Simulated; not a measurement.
**Collinear magnetic orders of 1 ML Fe on Pt(001), 1 substrate layers**

A self-consistent run ends on one state, which hangs on the start. Several orders of 1 ML Fe on Pt(001), 1 substrate layers are therefore started and their energies compared.

Calculated with an electronic-structure code; PBE; plane-wave spin-polarised DFT, collinear, PAW, relaxation of atoms; PAW set soft_1.

### Step 1. The starting structure

The cell holds 2 atoms: 1 Pt and 1 Fe. Cell: a = 2.773 Å, b = 2.773 Å, c = 15.777 Å, α = 90.0°, β = 90.0°, γ = 90.0°. pseudomorphic film on the measured substrate lattice, hard-sphere layer spacings, unrelaxed, 14 A of vacuum. Vacuum lies along c.

### Step 2. A first, coarse relaxation

The atoms that the input leaves free are moved downhill until their forces fall under the threshold; the cell stays fixed.

Contents of input.yaml:

```yaml
crystal:
  lattice:
    - [2.773131, 0.0, 0.0]
    - [0.0, 2.773131, 0.0]
    - [0.0, 0.0, 15.777409]
  atoms:
    - { symbol: Pt, position: [0.0, 0.0, 0.443672] }
    - { symbol: Fe, position: [0.5, 0.5, 0.556328], spin: 2.8 }
magnetization:
  spin_polarized: true
kpoints:
  mp_grid: { grid: [10, 10, 1] }
hamiltonian:
  xc: pbe
  pseudopotentials: { kind: paw, paw: { folder: soft_1 } }
scf:
  occupations: { method: fermi_dirac, width: 0.05 }
  lower_state_search: "off"
relax:
  adjacent_minimum: "off"
  f_tol: 0.05
  max_steps: 40
```

On the command line:

```
$ dft run input.yaml --threads 4 --pin off --max-ram 8192MiB --backend cpu --events-out ev --progress --plain --runs-dir out
```

Numbers of over 12 decimals in the logs are rounded to 6 here.

Log:

```text
Engine: dft, aarch64-unknown-linux-gnu
Pseudopotentials: kind: paw
Pseudopotential: Pt, paw, valence charge 18, recommended cutoff 420 eV (normal), soft_1/Pt.paw
Pseudopotential: Fe, paw, valence charge 16, recommended cutoff 420 eV (normal), soft_1/Fe.paw
Functional definition: PBE
  parameter kappa = 0.804
  parameter beta = 0.066725
  exchange = pbe_x(kappa = kappa, mu = beta*pi^2/3)
  correlation = pbe_c(beta = beta)
Crystal: 2 atoms, lattice volume = 121.332 Å³
Basis set: ecut = 420 eV, 2425 PW (Γ), exchange–correlation on 40×40×216 points (8 copies of the dense FFT grid, shifted against one another)
Bands: 23, of which v1, the nominal top of the filled ones, is band 17 counted from 1 (16 counted from 0)
Symmetry: 8 space group operations
Space group: P4mm (ITA 99), of the structure as read, at distance tolerance 5.0e-5 Å
Magnetic group: BNS 99.163 (UNI 823), of the structure as read, at distance tolerance 5.0e-5 Å
k-points: 21 of 100
Non-local potential: Pt, projectors of the file, l = 0: 3, l = 1: 2, l = 2: 2, l = 3: 1
Non-local potential: Fe, projectors of the file, l = 0: 3, l = 1: 2, l = 2: 3, l = 3: 1
PAW form: soft (Blöchl's): semilocal exchange-correlation on the pseudo side does not see the compensation charge
PAW one-centre angular grid: Pt, 590 points (default); XC on 64 Gauss nodes
PAW one-centre angular grid: Fe, 590 points (default); XC on 64 Gauss nodes
Initial density: superposition of atomic densities (neutral atoms: chi_scale 0, normalization atom)
Starting moments: Σ|m| = 2.8 μB on 1 of 2 sites
Initial wavefunctions: pseudopotential atomic-orbital guess
Functional: x = pbe(κ = 0.804, μ = 0.219515), c = pbe(β = 0.066725)
SCF iter   1: F=—  HF=-17005.947362 eV  |F-HF|=—  |Δ(HF+E_count)|=         —  Δρ=1.26e-1 (↑4.57e-2 ↓1.26e-1)  dr2=7.77e1  dr2_m=2.34e0  M=1.687 μB ∫|m|=1.724 μB  β_m=0.30  ethr=3.10e-3  ⟨swp⟩=7.9  Hψ=5038  notcnv=0
preconditioner: auto → LDOS  [metal: Δε(μ)=0.005 eV  Ē_g=6.676 eV  σ=0.050 eV  W_gap=0.02  n_scr=10 (ndim 8)  ℏωp=14.3 eV  f_vac=0.645  D(μ)=4.84/eV (n_scr^D=40)]
spin=Collinear: LDOS preconditioning applied to the charge; magnetization (m = ρ↑ − ρ↓) channel mixes plain (no charge-response kernel on spin).
SCF iter   2: F=—  HF=-17004.433555 eV  |F-HF|=—  |Δ(HF+E_count)|=    1.51e0  Δρ=7.51e-2 (↑4.33e-2 ↓7.51e-2)  dr2=4.02e1  dr2_m=3.16e-1  M=2.134 μB ∫|m|=2.179 μB  β_m=0.30  ethr=3.10e-3  ⟨swp⟩=2.4  Hψ=1910  notcnv=0  defer=13
SCF iter   3: F=—  HF=-17003.294066 eV  |F-HF|=—  |Δ(HF+E_count)|=    1.14e0  Δρ=3.55e-2 (↑3.55e-2 ↓1.83e-2)  dr2=1.83e0  dr2_m=6.72e-1  M=3.053 μB ∫|m|=3.106 μB  β_m=1.00  ethr=3.10e-3  ⟨swp⟩=3.1  Hψ=1821  notcnv=0  defer=13
SCF iter   4: F=—  HF=-17003.307396 eV  |F-HF|=—  |Δ(HF+E_count)|=   1.33e-2  Δρ=1.37e-2 (↑1.37e-2 ↓7.64e-3)  dr2=5.75e-1  dr2_m=9.40e-2  M=3.270 μB ∫|m|=3.372 μB  β_m=1.00  ethr=3.10e-3  ⟨swp⟩=2.4  Hψ=1854  notcnv=0  defer=16
SCF iter   5: F=—  HF=-17003.356427 eV  |F-HF|=—  |Δ(HF+E_count)|=   4.90e-2  Δρ=7.58e-3 (↑7.58e-3 ↓6.87e-3)  dr2=1.64e-2  dr2_m=5.15e-2  M=3.435 μB ∫|m|=3.543 μB  β_m=0.30  ethr=1.69e-3  ⟨swp⟩=2.0  Hψ=1162  notcnv=0  defer=16
Mixer restart at iter 5: flushing history
spin-set hold released at iteration 5 (site moments contracting): the magnetisation degrees of freedom join the quasi-Newton model from the next iteration; the mixer history was flushed
SCF iter   6: F=—  HF=-17003.460406 eV  |F-HF|=—  |Δ(HF+E_count)|=   1.04e-1  Δρ=7.70e-3 (↑6.45e-3 ↓7.70e-3)  dr2=9.75e-3  dr2_m=5.22e-2  M=3.481 μB ∫|m|=3.592 μB  β_m=0.65  ethr=4.81e-5  ⟨swp⟩=2.3  Hψ=1616  notcnv=0  defer=16
SCF iter   7: F=—  HF=-17003.583535 eV  |F-HF|=—  |Δ(HF+E_count)|=   1.23e-1  Δρ=2.44e-3 (↑8.95e-4 ↓2.44e-3)  dr2=1.33e-2  dr2_m=2.49e-3  M=3.534 μB ∫|m|=3.668 μB  β_m=0.73  ethr=2.87e-5  ⟨swp⟩=3.1  Hψ=2006  notcnv=0  defer=16
SCF iter   8: F=—  HF=-17003.584650 eV  |F-HF|=—  |Δ(HF+E_count)|=   1.12e-3  Δρ=1.04e-3 (↑7.22e-4 ↓1.04e-3)  dr2=1.25e-2  dr2_m=3.08e-4  M=3.527 μB ∫|m|=3.667 μB  β_m=0.57  ethr=2.87e-5  ⟨swp⟩=2.1  Hψ=1819  notcnv=0  defer=16
SCF iter   9: F=—  HF=-17003.583036 eV  |F-HF|=—  |Δ(HF+E_count)|=   1.61e-3  Δρ=4.46e-4 (↑2.51e-4 ↓4.46e-4)  dr2=6.89e-4  dr2_m=3.43e-5  M=3.525 μB ∫|m|=3.665 μB  β_m=0.58  ethr=2.87e-5  ⟨swp⟩=2.1  Hψ=1519  notcnv=0  defer=16
SCF iter  10: F=—  HF=-17003.583069 eV  |F-HF|=—  |Δ(HF+E_count)|=   3.25e-5  Δρ=1.51e-4 (↑1.23e-4 ↓1.51e-4)  dr2=2.74e-5  dr2_m=1.49e-5  M=3.522 μB ∫|m|=3.664 μB  β_m=0.68  ethr=1.84e-7  ⟨swp⟩=3.9  Hψ=3715  notcnv=0
SCF iter  11: F=-17003.583133 eV  HF=-17003.583134 eV  |F-HF|=7.86e-7  |Δ(HF+E_count)|=   6.50e-5  Δρ=6.54e-5 (↑5.23e-5 ↓6.54e-5)  dr2=1.27e-5  dr2_m=3.12e-6  M=3.522 μB ∫|m|=3.665 μB  ethr=8.07e-8  ⟨swp⟩=4.0  Hψ=2893  notcnv=0
SCF 1 converged in 11 iterations: F = -17003.583133 eV  dr2 = 1.27e-5
[...]
relax step   1: F+E_penalty+E_count = -17003.58313312 eV  Δ(F+E_penalty+E_count) = +0.000e0 eV  max|allowed force component| = 6.361e-1 eV/Å  Δτ_max = 0.0000 Å  (11 SCF iters, dr2 threshold 6.25e-5 eV, accepted)
[...]
relax step   2: F+E_penalty+E_count = -17003.61571563 eV  Δ(F+E_penalty+E_count) = -3.258e-2 eV  max|allowed force component| = 6.989e-2 eV/Å  Δτ_max = 0.0540 Å  (5 SCF iters, dr2 threshold 2.53e-5 eV, accepted)
[...]
relax step   3: F+E_penalty+E_count = -17003.61603496 eV  Δ(F+E_penalty+E_count) = -3.193e-4 eV  max|allowed force component| = 1.618e-3 eV/Å  Δτ_max = 0.0047 Å  (6 SCF iters, accepted)
SCF converged after 6 iterations
Magnetization: 3.5273 μB (18.7636 up, 15.2364 down)
Absolute magnetization: 3.6626 μB (∫|ρ↑−ρ↓|, with the PAW one-centre terms)
Spin contamination: 0.1203 ħ² per cell (⟨S²⟩ above its minimum at these occupations)
Per-site moments (μB) at R_I (Å): [(0.355081, 1.064796), (3.083097, 1.064796)]
Free energy (F): -17003.616035 eV
Harris-Foulkes:  -17003.616035 eV  (|F-HF|=1.69e-9)
Internal energy: -17003.601008 eV  (E = F + TS)
E sigma→0 (E₀):  -17003.608522 eV
Entropy (-TS):   -0.015027 eV (-7.513 meV/atom)
Fermi energy:    1.009255 eV
--- Per-component energies (eV) ---
  E_band       = -1018.125856
  E_kinetic    = 921.131850
  E_local      = -26673.161691  (includes V_loc(G=0)·N_el)
  E_nonlocal   = 498.811021
  E_hartree    = 12645.341081
  E_xc         = -338.890237
  E_vxc        = -407.820766  (∫ρ·V_xc dr)
  E_paw        = -10868.908971  (= ΣΔE_a)
  E_vpaw       = -647.770377  (= ΣTr[D̂ρ^β])
  E_aug_tail   = 0.000014  (compensation charges beyond the density's cutoff)
  E_ewald      = 6812.075925
  E_smearing   = -0.015027  (= −TS)
  E_closure    = -0.000000  (closes the sum)
  Σ components = -17003.616035   (vs F -17003.616035, Δ=0.00e0)
--- Forces (eV/Å), atoms counted from 1 ---
  atom   1  Pt     0.00000000     0.00000000     0.00160595
  atom   2  Fe     0.00000000     0.00000000    -0.00163019
  max |Σ_I F_I| component: 2.42e-5 eV/Å
--- Relaxed structure (3 steps of the walk, 3 accepted, 0 SCFs on fresh bases) ---
  F+E_penalty+E_count = -17003.61603496 eV   max|allowed force component| = 1.618e-3 eV/Å
  atoms:
    - { symbol: Pt, position: [0, 0.0, 0.446800] }
    - { symbol: Fe, position: [0.5, 0.5, 0.553200] }
```

Elapsed: 10 s, on 4 threads of Arm Neoverse V1, shared host; peak memory 0.42 GiB; 30 s of CPU time.

Step by step:

```csv
step,energy less that of the first step (eV),largest force component (eV/Å)
1,0.0000,0.6361
2,-0.0326,0.0699
3,-0.0329,0.0016
```

The run keeps the 8 symmetry operations that it works with, so distortions that break them were not tested.

The atoms that moved most (Å):

```csv
atom,dx,dy,dz,length
Pt1,0.000,0.000,0.049,0.049
Fe2,0.000,0.000,-0.049,0.049
```

Final coordinates:

```xyz
2
Lattice="2.7731 0.0000 0.0000 0.0000 2.7731 0.0000 0.0000 0.0000 15.7774" Properties=species:S:1:pos:R:3
Pt    0.0000    0.0000    7.0493
Fe    1.3866    1.3866    8.7281
```

The relaxation ends 16 meV an atom lower, with a largest force component of 0.0016 eV/Å.

### Step 3. Relaxing the structure

The relaxation goes on from the geometry reached so far.

input.yaml, the sections that differ from step 2:

```yaml
crystal:
  lattice:
    - [2.773131, 0.0, 0.0]
    - [0.0, 2.773131, 0.0]
    - [0.0, 0.0, 15.777409]
  atoms:
    - { symbol: Pt, position: [0.0, 0.0, 0.4467999] }
    - { symbol: Fe, position: [0.5, 0.5, 0.5532001], spin: 2.8 }
kpoints:
  mp_grid: { grid: [14, 14, 1] }
relax:
  adjacent_minimum: "off"
  f_tol: 0.01
  max_steps: 60
# magnetization, hamiltonian, scf: as in step 2
```

Log:

```text
[...]
Crystal: 2 atoms, lattice volume = 121.332 Å³
Basis set: ecut = 420 eV, 2425 PW (Γ), exchange–correlation on 40×40×216 points (8 copies of the dense FFT grid, shifted against one another)
Bands: 23, of which v1, the nominal top of the filled ones, is band 17 counted from 1 (16 counted from 0)
[... 1 set-up line as in the run before ...]
[...]
k-points: 36 of 196
[...]
Starting moments: Σ|m| = 2.8 μB on 1 of 2 sites
[...]
SCF iter   1: F=—  HF=-17006.060362 eV  |F-HF|=—  |Δ(HF+E_count)|=         —  Δρ=1.23e-1 (↑4.37e-2 ↓1.23e-1)  dr2=7.13e1  dr2_m=2.26e0  M=1.726 μB ∫|m|=1.764 μB  β_m=0.30  ethr=3.10e-3  ⟨swp⟩=7.8  Hψ=8816  notcnv=0
[...]
SCF iter  12: F=-17003.616833 eV  HF=-17003.616833 eV  |F-HF|=2.79e-7  |Δ(HF+E_count)|=   2.92e-6  Δρ=1.68e-5 (↑1.68e-5 ↓1.34e-5)  dr2=8.15e-7  dr2_m=1.40e-7  M=3.576 μB ∫|m|=3.698 μB  ethr=7.35e-9  ⟨swp⟩=3.8  Hψ=6669  notcnv=0
SCF 1 converged in 12 iterations: F = -17003.616833 eV  dr2 = 8.15e-7
[...]
relax step   1: F+E_penalty+E_count = -17003.61683306 eV  Δ(F+E_penalty+E_count) = +0.000e0 eV  max|allowed force component| = 2.657e-2 eV/Å  Δτ_max = 0.0000 Å  (12 SCF iters, dr2 threshold 2.50e-6 eV, accepted)
[...]
SCF 2 converged in 5 iterations: F = -17003.616884 eV  dr2 = 1.83e-8
relax step   2: F+E_penalty+E_count = -17003.61688427 eV  Δ(F+E_penalty+E_count) = -5.120e-5 eV  max|allowed force component| = 2.619e-3 eV/Å  Δτ_max = 0.0017 Å  (5 SCF iters, accepted)
SCF converged after 5 iterations
Magnetization: 3.5758 μB (18.7879 up, 15.2121 down)
Absolute magnetization: 3.6998 μB (∫|ρ↑−ρ↓|, with the PAW one-centre terms)
[...]
Per-site moments (μB) at R_I (Å): [(0.380750, 1.065717), (3.099144, 1.065717)]
Free energy (F): -17003.616884 eV
[...]
Internal energy: -17003.598690 eV  (E = F + TS)
E sigma→0 (E₀):  -17003.607787 eV
Entropy (-TS):   -0.018194 eV (-9.097 meV/atom)
Fermi energy:    1.024899 eV
[...]
--- Forces (eV/Å), atoms counted from 1 ---
  atom   1  Pt     0.00000000     0.00000000    -0.00259297
  atom   2  Fe     0.00000000     0.00000000     0.00264530
  max |Σ_I F_I| component: 5.23e-5 eV/Å
--- Relaxed structure (2 steps of the walk, 2 accepted, 0 SCFs on fresh bases) ---
  F+E_penalty+E_count = -17003.61688427 eV   max|allowed force component| = 2.619e-3 eV/Å
  atoms:
    - { symbol: Pt, position: [0, 0.0, 0.446691] }
    - { symbol: Fe, position: [0.5, 0.5, 0.553309] }
```

Run time: 9.5 s. Hardware: 4 threads; peak memory 0.48 GiB; 35 s of CPU time.

Hardly anything moved in the relaxation; the energy changed by under 0.2 meV an atom.

### Step 4. Start 1: ferro +

The density is converged from the given moments; the state reached depends on that start.

All moments start parallel, the simplest order.

input.yaml, the sections that differ from step 3:

```yaml
crystal:
  lattice:
    - [2.773131, 0.0, 0.0]
    - [0.0, 2.773131, 0.0]
    - [0.0, 0.0, 15.777409]
  atoms:
    - { symbol: Pt, position: [0.0, 0.0, 0.44669107] }
    - { symbol: Fe, position: [0.5, 0.5, 0.55330893], spin: 2.8 }
checkpoint:
  write: ground.run
  compress: false
  write_wavefunctions: false
  write_every: 100000
# magnetization, kpoints, hamiltonian, scf: as in step 3
# relax: removed
```

Log:

```text
[...]
Crystal: 2 atoms, lattice volume = 121.332 Å³
Basis set: ecut = 420 eV, 2425 PW (Γ)
Bands: 23, of which v1, the nominal top of the filled ones, is band 17 counted from 1 (16 counted from 0)
[... 1 set-up line as in the run before ...]
[...]
k-points: 36 of 196
[...]
Starting moments: Σ|m| = 2.8 μB on 1 of 2 sites
[...]
SCF iter   1: F=—  HF=-17006.057341 eV  |F-HF|=—  |Δ(HF+E_count)|=         —  Δρ=1.23e-1 (↑4.38e-2 ↓1.23e-1)  dr2=7.16e1  dr2_m=2.26e0  M=1.722 μB ∫|m|=1.761 μB  β_m=0.30  ethr=3.10e-3  ⟨swp⟩=7.9  Hψ=8819  notcnv=0
[...]
SCF iter  14: F=-17003.616864 eV  HF=-17003.616864 eV  |F-HF|=3.95e-9  |Δ(HF+E_count)|=   2.26e-8  Δρ=2.25e-6 (↑1.48e-6 ↓2.25e-6)  dr2=1.74e-8  dr2_m=7.95e-10  M=3.576 μB ∫|m|=3.699 μB  ethr=2.94e-10  ⟨swp⟩=1.8  Hψ=4427  notcnv=0
SCF 1 converged in 14 iterations: F = -17003.616864 eV  dr2 = 1.74e-8
[...]
SCF converged after 14 iterations
Magnetization: 3.5758 μB (18.7879 up, 15.2121 down)
Absolute magnetization: 3.6998 μB (∫|ρ↑−ρ↓|, with the PAW one-centre terms)
[...]
Per-site moments (μB) at R_I (Å): [(0.380752, 1.065717), (3.099150, 1.065717)]
Free energy (F): -17003.616864 eV
[...]
Internal energy: -17003.598671 eV  (E = F + TS)
E sigma→0 (E₀):  -17003.607768 eV
Entropy (-TS):   -0.018193 eV (-9.097 meV/atom)
Fermi energy:    1.024978 eV
[...]
```

Run time: 6.7 s. Hardware: 4 threads; peak memory 0.44 GiB; 25 s of CPU time.

Site moment by atom:

```csv
atom,site moment (μB)
Pt1,0.38
Fe2,3.10
```

The run ends ferromagnetic, with moments up to 3.10 μB.

### Step 5. Order 2, typed as antiferro q=(1/2,1/2,0) +−

Wavevectors q are in fractions of the reciprocal vectors of the first cell as typed.

Now an order with opposed moments, at the same cutoff and smearing.

This order needs a doubled cell of 4 atoms.

input.yaml, the sections that differ from step 4:

```yaml
crystal:
  lattice:
    - [5.546262, 0.0, 0.0]
    - [2.773131, 2.773131, 0.0]
    - [0.0, 0.0, 15.777409]
  atoms:
    - { symbol: Pt, position: [0.0, 0.0, 0.44669107] }
    - { symbol: Pt, position: [0.5, 0.0, 0.44669107] }
    - { symbol: Fe, position: [0.0, 0.5, 0.55330893], spin: 2.8 }
    - { symbol: Fe, position: [0.5, 0.5, 0.55330893], spin: -2.8 }
kpoints:
  mp_grid: { grid: [7, 14, 1] }
# magnetization, hamiltonian, scf, checkpoint: as in step 4
```

Log:

```text
[...]
Crystal: 4 atoms, lattice volume = 242.665 Å³
Basis set: ecut = 420 eV, 4813 PW (Γ)
Bands: 45, of which v1, the nominal top of the filled ones, is band 34 counted from 1 (33 counted from 0)
[... 1 set-up line as in the run before ...]
[...]
k-points: 20 of 98
[...]
Starting moments: Σ|m| = 5.6 μB on 2 of 4 sites
Starting magnetic order: antiferromagnet; a translation exchanges its spin sublattices: spin-degenerate at every k-point
[...]
SCF iter   1: F=—  HF=-34012.067904 eV  |F-HF|=—  |Δ(HF+E_count)|=         —  Δρ=1.00e-1 (↑1.00e-1 ↓1.00e-1)  dr2=1.62e2  dr2_m=5.89e0  M=0.000 μB ∫|m|=2.661 μB  β_m=0.30  ethr=3.10e-3  ⟨swp⟩=8.9  Hψ=4290  notcnv=0  defer=2
[...]
SCF iter  15: F=-34007.139102 eV  HF=-34007.139102 eV  |F-HF|=1.48e-8  |Δ(HF+E_count)|=   3.69e-8  Δρ=3.13e-6 (↑3.13e-6 ↓3.13e-6)  dr2=2.84e-8  dr2_m=1.08e-8  M=0.000 μB ∫|m|=6.826 μB  ethr=1.47e-10  ⟨swp⟩=2.0  Hψ=2484  notcnv=0
SCF 1 converged in 15 iterations: F = -34007.139102 eV  dr2 = 2.84e-8
[...]
SCF converged after 15 iterations
Magnetization: 0.0000 μB (34.0000 up, 34.0000 down)
Absolute magnetization: 6.8334 μB (∫|ρ↑−ρ↓|, with the PAW one-centre terms)
[...]
Per-site moments (μB) at R_I (Å): [(1.2891645580841399e-16, 1.065717), (-6.939944754157416e-17, 1.065717), (3.082933, 1.065717), (-3.082933, 1.065717)]
Free energy (F): -34007.139102 eV
[...]
Internal energy: -34007.087001 eV  (E = F + TS)
E sigma→0 (E₀):  -34007.113052 eV
Entropy (-TS):   -0.052102 eV (-13.025 meV/atom)
Fermi energy:    1.088725 eV
[...]
```

Elapsed: 7.5 s, on 4 threads; peak memory 0.68 GiB; 28 s of CPU time.

Site moment by atom:

```csv
atom,site moment (μB)
Pt1,0.00
Pt2,0.00
Fe3,3.08
Fe4,-3.08
```

The run ends antiferromagnetic, with moments up to 3.08 μB, 23.7 meV an atom above the first run in free energy.

### Step 6. Start 3: antiferro q=(0,1/2,0) +−

The density is converged from the given moments; the state reached depends on that start.

This order needs a doubled cell of 4 atoms.

This run holds the same structure in another cell (a 5.546 → 2.773 Å, b 3.922 → 5.546 Å, γ 45.0 → 90.0°).

input.yaml, the sections that differ from step 5:

```yaml
crystal:
  lattice:
    - [2.773131, 0.0, 0.0]
    - [0.0, 5.546262, 0.0]
    - [0.0, 0.0, 15.777409]
  atoms:
    - { symbol: Pt, position: [0.0, 0.0, 0.44669107] }
    - { symbol: Pt, position: [0.0, 0.5, 0.44669107] }
    - { symbol: Fe, position: [0.5, 0.25, 0.55330893], spin: 2.8 }
    - { symbol: Fe, position: [0.5, 0.75, 0.55330893], spin: -2.8 }
kpoints:
  mp_grid: { grid: [14, 7, 1] }
# magnetization, hamiltonian, scf, checkpoint: as in step 5
```

Log:

```text
[...]
Crystal: 4 atoms, lattice volume = 242.665 Å³
Basis set: ecut = 420 eV, 4803 PW (Γ)
Bands: 45, of which v1, the nominal top of the filled ones, is band 34 counted from 1 (33 counted from 0)
Symmetry: 4 space group operations
[...]
k-points: 32 of 98
[...]
Starting moments: Σ|m| = 5.6 μB on 2 of 4 sites
[...]
Absolute magnetization: 6.9143 μB (∫|ρ↑−ρ↓|, with the PAW one-centre terms)
[...]
Per-site moments (μB) at R_I (Å): [(-1.0366250597571694e-16, 1.065717), (2.2945327785986455e-16, 1.065717), (3.070134, 1.065717), (-3.070134, 1.065717)]
Free energy (F): -34007.111088 eV
[...]
Internal energy: -34007.070372 eV  (E = F + TS)
E sigma→0 (E₀):  -34007.090730 eV
Entropy (-TS):   -0.040716 eV (-10.179 meV/atom)
Fermi energy:    1.123285 eV
[...]
[key lines of the parts left out:]
SCF converged after 16 iterations
Magnetization: 0.0000 μB (34.0000 up, 34.0000 down)
```

Wall time 11 s (4 threads); peak memory 0.77 GiB.

Site moment by atom:

```csv
atom,site moment (μB)
Pt1,0.00
Pt2,0.00
Fe3,3.07
Fe4,-3.07
```

The run ends antiferromagnetic, with moments up to 3.07 μB, 30.7 meV an atom above the first run in free energy.

### Step 7. Ranking

Lowest of the starts tried; no proof of the ground state. Ranking, by row:

```csv
typed order,final state,order kept,energy over the lowest (meV an atom),energy (meV a magnetic atom),largest moment (μB),net moment (μB a cell),atoms
ferro +,ferromagnetic,yes,0,0,3.099,3.576,2
"antiferro q=(1/2,1/2,0) +-",antiferromagnetic,yes,23.66,47.31,3.083,0,4
"antiferro q=(0,1/2,0) +-",antiferromagnetic,yes,30.66,61.32,3.07,0,4
```

### Step 8. Check by the couplings

Couplings from a run on the lowest state (constrained moments), the nearest shells, then any above a tenth of the largest J:

```csv
pair,distance (Å),mean J (meV),range within the shell (meV)
Fe–Fe,2.77,-1.41,0
Fe–Fe,3.92,9.67,0
Fe–Fe,5.55,-1.40,0
```

With E = −Σ J e·e over ordered pairs, summed pair by pair out to 6.20 Å, the orders cost (meV a magnetic atom):

```csv
typed order,self-consistent,from the couplings
ferro +,0.0,0.0
"antiferro q=(1/2,1/2,0) +-",47.3,-24.8
"antiferro q=(0,1/2,0) +-",61.3,65.0
```

### Step 9. Results

| Property | Result |
| --- | --- |
| lowest state found | ferromagnetic (typed ferro +) |
| largest site moment in that state | 3.10 μB |
| net moment a cell in that state | 3.58 μB |
| next state | antiferromagnetic, 47.3 meV a magnetic atom higher |

Of the runs that finished, the ferromagnetic state from the start «ferro +» lies lowest, with moments up to 3.10 μB, 47 meV a magnetic atom below the next, an antiferromagnetic state. The moments on Fe change by no more than 1 % between the orders, so they keep their size. A coupling run on the lowest state with moments reads a negative rotation (-15 meV a cell at q = (0.36, 0.36, 0.00) of its cell, a point of a coarse mesh), so another order, collinear or not, may lie lower; for orders in the ranking the self-consistent energies outweigh this reading. The couplings rank the orders otherwise than the self-consistent runs; why was not tested.

**Limits.** Only free energies at a smearing of 0.05 eV are compared; with states at the Fermi level the differences shift at zero width. Only 3 distinct collinear end states were compared; further patterns, canted and longer-period orders are not in the ranking. The self-consistent state leaves out spin–orbit coupling, though moments sit on 4d or 5d atoms. The program's own search for lower states was off in the run that this rests on.

[Logs and program files are shortened in this print: banners, set-up blocks, solver, clock and traceback lines can be left out without a mark of their own.]

[Logs are printed without paths, hosts, clocks, repeated set-up lines and the standing remarks that a program may print on its own settings, such as how far it seeks lower states.]

[Hosts, paths, dates, database ids (printed as entryN), source tags and the programs' standing remarks are cut or masked in the printed files.]

[Where a cell is said to come from a database of computed structures, the database is the Materials Project.]
